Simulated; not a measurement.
# OCH3 on Ti(0001), fcc start, 2x2 cell: work function, bands and core levels

Wanted: core-level shifts and unfolded surface bands for OCH3 on Ti(0001), fcc start, 2x2 cell.

Method: DFT, PBE, plane-wave PAW, default files, scalar-relativistic.

Most raw output is cut from this account.

## 1. Starting point

The cell holds 4 atoms: 4 Ti. Cell: a = 2.940 Å, b = 2.940 Å, c = 21.975 Å, α = 90.0°, β = 90.0°, γ = 60.0°. It derives from Ti. Vacuum lies along c.

## 2. The clean face

The clean face is the reference for what the added atoms change.

File input.yaml:

```yaml
crystal:
  lattice:
    - [2.94, 0.0, 0.0]
    - [1.47, 2.5461146871, 0.0]
    - [0.0, 0.0, 21.975]
  atoms:
    - { symbol: Ti, position: [0.0, 0.0, 0.658703072] }
    - { symbol: Ti, position: [0.666666667, 0.666666667, 0.552901024] }
    - { symbol: Ti, position: [0.0, 0.0, 0.447098976] }
    - { symbol: Ti, position: [0.666666667, 0.666666667, 0.341296928] }
kpoints:
  mp_grid: { grid: [18, 18, 1] }
scf:
  occupations: { method: fermi_dirac, width: 0.05 }
  n_extra_bands: 12
hamiltonian:
  xc: pbe
  pseudopotentials: { kind: paw }
output:
  forces: true
  write_potential: true
  volumetric_format: []
  dos:
    projected: true
    de: 0.05
    e_range: [-30, 12]
    method: { smearing: { sigma: 0.1, scheme: gaussian } }
efield:
  axis: 3
  dipole_correction: true
relax:
  f_tol: 0.03
  max_steps: 50
  constraints: [{ sites: [2, 3] }]
```

Run with:

```bash
$ dft run input.yaml --threads 8 --pin off --max-ram 20480MiB --backend cpu --events-out ev --progress --plain --runs-dir out
```

It took 20 s on 8 threads of Arm Neoverse N1, shared host; peak memory 0.71 GiB; 2.6 min of CPU time.

Relaxation path:

```tsv
step	energy less that of the first step (eV)	largest force component (eV/Å)
1	0.0000	0.7012
2	-0.0381	0.4815
3	-0.0563	0.0084
4	-0.0564	0.0066
5	-0.0564	0.0051
```

The run keeps the 6 symmetry operations that it works with, so distortions that break them were not tested.

The atoms that moved most (Å):

```tsv
atom	dx	dy	dz	length
Ti2	0.000	0.000	0.088	0.088
Ti1	0.000	0.000	-0.076	0.076
```

The relaxed structure:

```xyz
4
Lattice="2.9400 0.0000 0.0000 1.4700 2.5461 0.0000 0.0000 0.0000 21.9750" Properties=species:S:1:pos:R:3
Ti    0.0000    0.0000   14.3992
Ti    2.9400    1.6974   12.2376
Ti    0.0000    0.0000    9.8250
Ti    2.9400    1.6974    7.5000
```

This step gave:

```yaml
free_energy: -9996.7993 eV
energy_at_zero_smearing: -9996.7661 eV
smearing_term_ts: 0.06625 eV
fermi_energy: 3.239 eV
symmetry_operations: 6
zero_of_energy: Fermi level
share_of_occupied_states_in_no_projected_shell: 0.0327 of the occupied states in the window
dos_at_the_fermi_level: 8.185 states/eV/cell
work_function_upper_face: 4.405 eV
work_function_lower_face: 4.484 eV
```

The DOS has structure finer than the step of the table below, so its rows give means over 0.25 eV, whole bins alone (the curve runs from -7.47 to 1.93 eV). Peaks (eV: height): total -1.675: 5.19, -0.775: 9.94, 0.825: 11.3; Ti 3d -1.675: 4.40, -0.775: 8.59, 0.825: 10.4, 1.225: 8.98; Ti 4s -4.275: 0.864, -3.075: 1.14, -2.575: 1.54, -2.275: 1.28; Ti 4p* -0.775: 0.538, 0.325: 0.686, 1.125: 0.568, 1.425: 0.414.

* holds the states left over by the projection beside any projected weight of its own. The DOS by E, zero at the Fermi level; means over each step; values in states/eV/cell:

```tsv
E (eV)	total	Ti 3d	Ti 4s	Ti 4p*
-6.25	0	0	0	0
-6.00	0.00386	0	0.00381	3.8e-5
-5.75	0.144	3.7e-4	0.142	0.00160
-5.50	0.275	0.00109	0.270	0.00378
-5.25	0.286	0.00255	0.279	0.00521
-5.00	0.255	0.00384	0.246	0.00525
-4.75	0.574	0.0165	0.544	0.0134
-4.50	0.505	0.0199	0.472	0.0127
-4.25	0.764	0.0418	0.701	0.0214
-4.00	0.539	0.0409	0.482	0.0160
-3.75	0.872	0.0965	0.749	0.0268
-3.50	0.980	0.160	0.791	0.0299
-3.25	1.19	0.253	0.899	0.0370
-3.00	1.46	0.399	1.02	0.0454
-2.75	1.96	0.832	1.07	0.0537
-2.50	2.92	1.63	1.21	0.0710
-2.25	4.04	2.72	1.22	0.0998
-2.00	4.77	3.59	1.05	0.129
-1.75	4.86	4.05	0.671	0.142
-1.50	3.95	3.45	0.368	0.123
-1.25	4.88	4.46	0.226	0.189
-1.00	5.89	5.37	0.274	0.252
-0.75	8.58	7.45	0.661	0.461
-0.50	4.70	4.07	0.389	0.234
-0.25	5.75	4.84	0.559	0.351
0.00	7.93	6.77	0.596	0.566
0.25	8.42	7.43	0.342	0.652
0.50	8.42	7.50	0.346	0.581
0.75	10.1	9.19	0.400	0.504
1.00	9.48	8.57	0.357	0.547
1.25	8.59	7.98	0.215	0.394
1.50	4.31	3.82	0.150	0.341
1.75	4.86	4.45	0.214	0.193
```

This run's widths, added to any smearing of the DOS itself: Gaussian 0.2 eV, Lorentzian 0.1 eV. Table of intensity by binding energy, zero at the Fermi level; values in % of the maximum within 13 eV:

```tsv
binding energy (eV)	21.2 eV	40.8 eV	600 eV	1486.7 eV	8047.8 eV
-1.0	0.929	0.999	0.934	0.979	0.733
-0.5	2.36	2.59	2.35	2.40	1.65
0.0	47.6	53.7	46.8	46.7	29.3
0.5	67.0	72.1	66.5	66.6	40.7
1.0	85.2	89.4	82.5	77.2	34.6
1.5	54.4	53.6	54.5	55.5	36.6
2.0	54.1	52.4	58.7	72.7	83.1
2.5	26.8	24.9	34.2	56.2	95.0
3.0	8.06	7.86	15.0	35.5	78.1
3.5	3.66	3.74	9.28	26.0	62.2
4.0	1.47	1.45	5.34	17.0	42.7
4.5	0.926	0.946	4.53	15.4	39.7
5.0	0.461	0.451	2.49	8.84	23.2
5.5	0.314	0.295	2.05	7.54	20.0
6.0	0.155	0.154	0.362	1.01	2.44
6.5	0.116	0.117	0.169	0.334	0.666
7.0	0.0941	0.0952	0.126	0.223	0.409
```

The planar mean, electrostatic potential oscillates, so the rows of the table below give means over windows of 1 Å about each position, cut where the curve ends. Its maxima inside the range that stand out by 2 % of the span (Å: eV): 8.6: -0.321, 11.0: -0.0502, 13.3: -1.41. Its minima: 7.5: -12.9, 9.8: -12.7, 12.2: -12.6, 14.4: -12.8.

From the Fermi level. Planar mean, electrostatic potential against z; means over each step:

z (Å), planar mean, electrostatic potential (eV) and a bar from the least value:
```
        0        4.5 ##############################
        1        4.5 ##############################
        2        4.5 ##############################
        3        4.5 ##############################
        4        4.5 ##############################
        5        4.2 #############################
        6        2.2 #########################
        7       -8.1 #####
        8       -7.7 ######
        9       -4.0 #############
       10      -10.7 
       11       -1.8 ##################
       12      -10.2 #
       13       -5.1 ###########
       14       -9.0 ###
       15       -6.9 ########
       16        2.6 ##########################
       17        4.2 #############################
       18        4.4 ##############################
       19        4.4 ##############################
       20        4.4 ##############################
       21        4.4 ##############################
```

Recipe: projected DOS times atomic cross section and asymmetry factor (unpolarised light, 54.7° from the beam), occupied states only, Fermi edge at 20 K, a Lorentzian width of 0.1 eV growing by 0 eV per eV of binding energy, and a resolution of 0.2 eV. Each atom is damped by exp[−depth/(λ cos θ)], θ = 75° from the normal, λ from the universal curve. Curves are cut 10 eV under the photon energy, above any shell that the free atom's threshold puts out of reach, or at the lower edge of the window: 7.5 eV at 21.2 eV, 7.5 eV at 40.8 eV, 7.5 eV at 600 eV, 7.5 eV at 1486.7 eV and 7.5 eV at 8047.8 eV. Matrix elements of the solid and inelastic losses aren't modelled, nor non-dipole terms, which matter above 3 keV.

Share of each shell in the spectrum's area (%), by photon energy:

```tsv
shell	21.2 eV	40.8 eV	600 eV	1486.7 eV	8047.8 eV
Ti 4s	1.0	1.0	14.3	42.8	94.0
Ti 4p*	0.1	0.0	1.0	1.8	1.0
Ti 3d	98.9	99.0	84.7	55.4	5.0
```

Cross sections used, in Mb an electron:

```tsv
shell	21.2 eV	40.8 eV	600 eV	1486.7 eV	8047.8 eV
Ti 4s	0.081	0.061	0.0013	2.3e-4	4.7e-6
Ti 4p*	0.049	0.013	5.1e-4	5.3e-5	2.8e-7
Ti 3d	2.5	2.0	0.0024	9.2e-5	7.8e-8
```

At the Fermi level the DOS is 8.18 states/eV a cell, and on the broadened curves Ti 3d holds 85 % of the total there.

## 3. Relaxation

System of this step: Ti16H3CO. The cell holds 21 atoms: 3 H, 1 C, 1 O and 16 Ti. Cell: a = 5.880 Å, b = 5.880 Å, c = 24.925 Å, α = 90.0°, β = 90.0°, γ = 60.0°. It derives from Ti. How the cell was made: adsorbate; added: OCH3; site: fcc; coverage 0.25 monolayer; cell: 2x2; on one face. Regions: ad, 5 atoms (3 H, 1 C and 1 O); L1, 4 atoms (4 Ti); L2, 4 atoms (4 Ti); L3, 4 atoms (4 Ti); rest, 4 atoms (4 Ti). Vacuum lies along c.

Levels and vacuum steps follow bond lengths, so the atoms are relaxed first. 8 atoms are held to stand for the bulk. A dipole correction cancels the field between unlike faces.

File input.yaml:

```yaml
crystal:
  lattice:
    - [5.88, 0.0, 0.0]
    - [2.94, 5.0922293743, 0.0]
    - [0.0, 0.0, 24.925]
  atoms:
    - { symbol: H, position: [0.34255464, 0.166666667, 0.699097292] }
    - { symbol: H, position: [0.992751558, 0.341442769, 0.699097292] }
    - { symbol: H, position: [0.169557871, 0.991890565, 0.699097292] }
    - { symbol: C, position: [0.167585072, 0.166666667, 0.683851555] }
    - { symbol: O, position: [0.168296027, 0.166666667, 0.626880642] }
    - { symbol: Ti, position: [0.0, 0.0, 0.580742227] }
    - { symbol: Ti, position: [0.5, 0.0, 0.580742227] }
    - { symbol: Ti, position: [0.0, 0.5, 0.580742227] }
    - { symbol: Ti, position: [0.5, 0.5, 0.580742227] }
    - { symbol: Ti, position: [0.833333333, 0.333333333, 0.487462387] }
    - { symbol: Ti, position: [0.333333333, 0.333333333, 0.487462387] }
    - { symbol: Ti, position: [0.833333333, 0.833333333, 0.487462387] }
    - { symbol: Ti, position: [0.333333333, 0.833333333, 0.487462387] }
    - { symbol: Ti, position: [0.0, 0.0, 0.394182548] }
    - { symbol: Ti, position: [0.5, 0.0, 0.394182548] }
    - { symbol: Ti, position: [0.0, 0.5, 0.394182548] }
    - { symbol: Ti, position: [0.5, 0.5, 0.394182548] }
    - { symbol: Ti, position: [0.833333333, 0.333333333, 0.300902708] }
    - { symbol: Ti, position: [0.333333333, 0.333333333, 0.300902708] }
    - { symbol: Ti, position: [0.833333333, 0.833333333, 0.300902708] }
    - { symbol: Ti, position: [0.333333333, 0.833333333, 0.300902708] }
kpoints:
  mp_grid: { grid: [6, 6, 1] }
scf:
  occupations: { method: fermi_dirac, width: 0.05 }
  n_extra_bands: 16
hamiltonian:
  xc: pbe
  pseudopotentials: { kind: paw }
output:
  forces: true
  write_potential: true
  volumetric_format: []
efield:
  axis: 3
  dipole_correction: true
relax:
  f_tol: 0.03
  max_steps: 45
  constraints: [{ sites: [13, 14, 15, 16, 17, 18, 19, 20] }]
```

Run time: 10 min. Hardware: 8 threads; peak memory 3.9 GiB.

This run has no spin polarisation although its electron count is odd.

Relaxation path:

```tsv
step	energy less that of the first step (eV)	largest force component (eV/Å)
1	0.0000	1.1234
2	-0.2777	0.4317
3	-0.3042	0.2242
4	-0.3093	0.1097
5	-0.2953	0.5417
6	-0.3108	0.1195
7	-0.3124	0.0203
8	-0.3124	0.0196
9	-0.3045	0.4052
10	-0.3128	0.0113
11	-0.3132	0.0944
12	-0.3138	0.0379
13	-0.3141	0.0028
14	-0.3144	0.0356
15	-0.3144	0.0294
```

Relaxation steps 5, 9 were tried and not accepted.

The atoms that moved most (Å):

```tsv
atom	dx	dy	dz	length
H3	-0.397	0.359	0.052	0.538
H1	-0.127	-0.508	0.051	0.526
H2	0.496	0.150	0.051	0.520
Ti9	0.000	0.000	-0.166	0.166
Ti11	-0.026	-0.015	0.092	0.097
Ti13	0.000	0.030	0.092	0.097
Ti10	0.026	-0.015	0.092	0.097
Ti12	0.000	0.000	0.086	0.086
```

Numbers from this step:

| Item | Value |
| --- | --- |
| free energy | -40855.7861 eV |
| energy at zero smearing | -40855.6587 eV |
| smearing term TS | 0.2548 eV |
| Fermi energy | 3.135 eV |
| symmetry operations | 1 |
| work function, upper face | 2.940 eV |
| work function, lower face | 4.486 eV |

The relaxation ends 15 meV an atom lower, with a largest force component of 0.029 eV/Å on the free atoms. Between step 2 and this run (21 atoms) the value for the work function, upper face moves from 4.41 eV to 2.94 eV (-33 %).

## 4. Bands by layer

This is the main run. States are solved along the surface zone's path and weighed by where they lie along the normal, since photoemission sees the top layers. The cell holds 4 small cells, so the bands are unfolded.

File input.yaml:

```yaml
crystal:
  lattice:
    - [5.88, 0.0, 0.0]
    - [2.94, 5.0922293743, 0.0]
    - [0.0, 0.0, 24.925]
  atoms:
    - { symbol: H, position: [0.3708168762, 0.0668565812, 0.7011519772] }
    - { symbol: H, position: [1.0623171033, 0.3708500617, 0.7011631702] }
    - { symbol: H, position: [0.0668205318, 1.0623470338, 0.7011675061] }
    - { symbol: C, position: [0.1666360063, 0.1666849076, 0.6866651056] }
    - { symbol: O, position: [0.1665795207, 0.1666924962, 0.6286851024] }
    - { symbol: Ti, position: [-0.0020338674, -0.0020945844, 0.5801610292] }
    - { symbol: Ti, position: [0.5039987302, -0.0019741759, 0.5801543868] }
    - { symbol: Ti, position: [-0.0020754785, 0.5041046895, 0.5801588351] }
    - { symbol: Ti, position: [0.5000314836, 0.4999846694, 0.5740845278] }
    - { symbol: Ti, position: [0.8392762395, 0.3303465386, 0.4911387118] }
    - { symbol: Ti, position: [0.330331392, 0.3303638173, 0.4911423696] }
    - { symbol: Ti, position: [0.8333480523, 0.8333232391, 0.490932545] }
    - { symbol: Ti, position: [0.3303755356, 0.8392958927, 0.4911410564] }
    - { symbol: Ti, position: [0.0, 0.0, 0.394182548] }
    - { symbol: Ti, position: [0.5, 0.0, 0.394182548] }
    - { symbol: Ti, position: [0.0, 0.5, 0.394182548] }
    - { symbol: Ti, position: [0.5, 0.5, 0.394182548] }
    - { symbol: Ti, position: [0.833333333, 0.333333333, 0.300902708] }
    - { symbol: Ti, position: [0.333333333, 0.333333333, 0.300902708] }
    - { symbol: Ti, position: [0.833333333, 0.833333333, 0.300902708] }
    - { symbol: Ti, position: [0.333333333, 0.833333333, 0.300902708] }
kpoints:
  mp_grid: { grid: [6, 6, 1] }
scf:
  occupations: { method: fermi_dirac, width: 0.05 }
  n_extra_bands: 21
hamiltonian:
  xc: pbe
  pseudopotentials: { kind: paw }
output:
  forces: true
  write_potential: true
  volumetric_format: []
  efg: { contact_densities: true }
  dos:
    projected:
      site_lists:
        adsorbate: [0, 1, 2, 3, 4]
        layer_1: [5, 6, 7, 8]
        layer_2: [9, 10, 11, 12]
        layer_3: [13, 14, 15, 16]
        other_layers: [17, 18, 19, 20]
    de: 0.05
    e_range: [-30, 12]
    method: { smearing: { sigma: 0.15, scheme: gaussian } }
  eigenstates:
    kpoints:
      - [0.33333333, -0.33333333, 0.0]
      - [0.25, -0.375, 0.0]
      - [0.16666667, -0.41666667, 0.0]
      - [0.08333333, -0.45833333, 0.0]
      - [0.0, 0.5, 0.0]
      - [-0.08333333, 0.45833333, 0.0]
      # [... 29 more points ...]
      - [0.25, 0.5, 0.0]
      - [0.29166667, -0.41666667, 0.0]
    e_range: [-8.0, 4.0]
    unfold:
      supercell_matrix: [[2, 0, 0], [0, 2, 0], [0, 0, 1]]
      layers:
        axis: 3
        edges: [0.140421, 0.396267, 0.404289, 0.597782, 0.604421, 0.861648]
efield:
  axis: 3
  dipole_correction: true
```

It took 3.8 min on 8 threads; peak memory 5.7 GiB; 30 min of CPU time.

Numbers from this step:

```
Fermi energy                                   : 3.136 eV
share of occupied states in no projected shell : 0.0297 of the occupied states in the window
DOS at the Fermi level                         : 30.71 states/eV/cell
```

A(k,E), total over k along the path and E. Zero: Fermi level.

Ten even steps from '_' (0.0 eV⁻¹) to '@' (11.5 eV⁻¹), each cell a mean:
```
__....::--::::::--++%%@@@@@@%%**==----======----------....__
::::::::::::------==++******++++----::::::::::::::::------::
++++==--::....::------::::::------------::::......::--==++++
::::----------==----::::..::::::----::..__________....::::::
------====++==--::..____________..::----::::::::::::--------
++==------::::______________________..::::::::::::::::--==++
--====::........____________________....::........::--====--
____::::..........______________........::::----------::____
______......__........________..__....__..::------::________
________......__....__........__..____........______________
__________..__..____..______....____..__..__________________
____________..________......______..__..____________________
__________________..____________..__..______________________
____________________..______....__..________________________
________________..____........__..__________________________
__________________..__________....__________________________
____________________..........______________________________
____________________________________________________________
____________________________________________________________
____________________________________________________________
____________________________________________________________
____________________________________________________________
```
Columns: k along the path (Å⁻¹) from 0 to 3.37; rows upwards: E (eV) from -7.7 to 0.981.

A(k,E), top over k along the path and E. Zero: Fermi level.

Ten even steps from '_' (0.00 eV⁻¹) to '@' (0.62 eV⁻¹), each cell a mean:
```
::::::::::::..::::--==------====----------::::::::--::::::::
::::::........::::----==========--::::::----------------::::
--------......::--++**********++==----====--::::::----------
::::--======--==++**##%%@@@@##**++==::::..............::::::
::::::::--======::::............::------::....__........::::
..............______________________........................
__..__________..____________________..........__........____
____________......______________......................______
______________........________..__..________________________
________________....__........__..__________________________
__________________......____....____________________________
______________________......________________________________
____________________________________________________________
____________________....____....__________..______..________
############**********************++****####%%%%%%%%%%%%####
%%%%%%############**++++++++++****####################%%%%%%
____________________________________________________________
____________________________________________________________
____________________________________________________________
____________________________________________________________
____________________________________________________________
____________________________________________________________
```
Columns: k along the path (Å⁻¹) from 0 to 3.37; rows upwards: E (eV) from -7.7 to 0.981.

(Continued in part 2 of 3.)

[Logs are printed without paths, hosts, clocks, repeated set-up lines and the standing remarks that a program may print on its own settings, such as how far it seeks lower states.]

[Hosts, paths, dates, database ids (printed as entryN), source tags and the programs' standing remarks are cut or masked in the printed files.]

[Maps of the electrostatic potential energy from the program leave out the sawtooth potential of an applied field or a dipole correction, so their vacuum need not be flat; work functions include it.]
